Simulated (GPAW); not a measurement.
Records of electronic-structure calculations.

```
MoSeS (2H monolayer (Janus)): one start, several treatments of the self-energy
1.0
     3.24928    0.00000    0.00000
    -1.62464    2.81396    0.00000
     0.00000    0.00000   14.50000
Mo S Se
1 1 1
Direct
  0.33333 0.66667 0.50401
  0.66667 0.33333 0.60949
  0.66667 0.33333 0.38650
# method: DFT, PBE, plane waves, PAW (and 3 further levels or steps)
# program: GPAW 26.7.0
# settings of one run: cutoff 450 eV, GPAW PAW setups 1.2.1 data release, 9×9×1 k-mesh, nbands 225
# cost: 4 runs, 8.3 min in all on 8 MPI ranks of Intel Xeon Platinum 8375C at 2.90GHz (Ice Lake), shared host (the runs of this entry)
# notes: The structure was relaxed with PBE. Limits: no spin-orbit coupling. Bands and cutoff are finite, so the gap is not at the basis limit. The miss can reach some tenths of an eV and take either sign; the mesh is an error of its own.
# one-shot HSE06: 2.054 eV
# G0W0, extrapolated in the cutoff: 2.438 eV
# one-shot Hartree-Fock: 6.128 eV
# known limits: not at the basis limit; no spin-orbit coupling
```

[Paths, hosts, dates, memory and timing lines, banners, echoed tables and standing remarks are left out of the program output.]

[Logs are printed without paths, hosts, clocks, repeated set-up lines and the standing remarks that a program may print on its own settings, such as how far it seeks lower states.]

[Runs of the session that timed out or met a known fault of the program may be left out.]

[Hosts, paths, dates, database ids (printed as entryN), source tags and the programs' standing remarks are cut or masked in the printed files.]
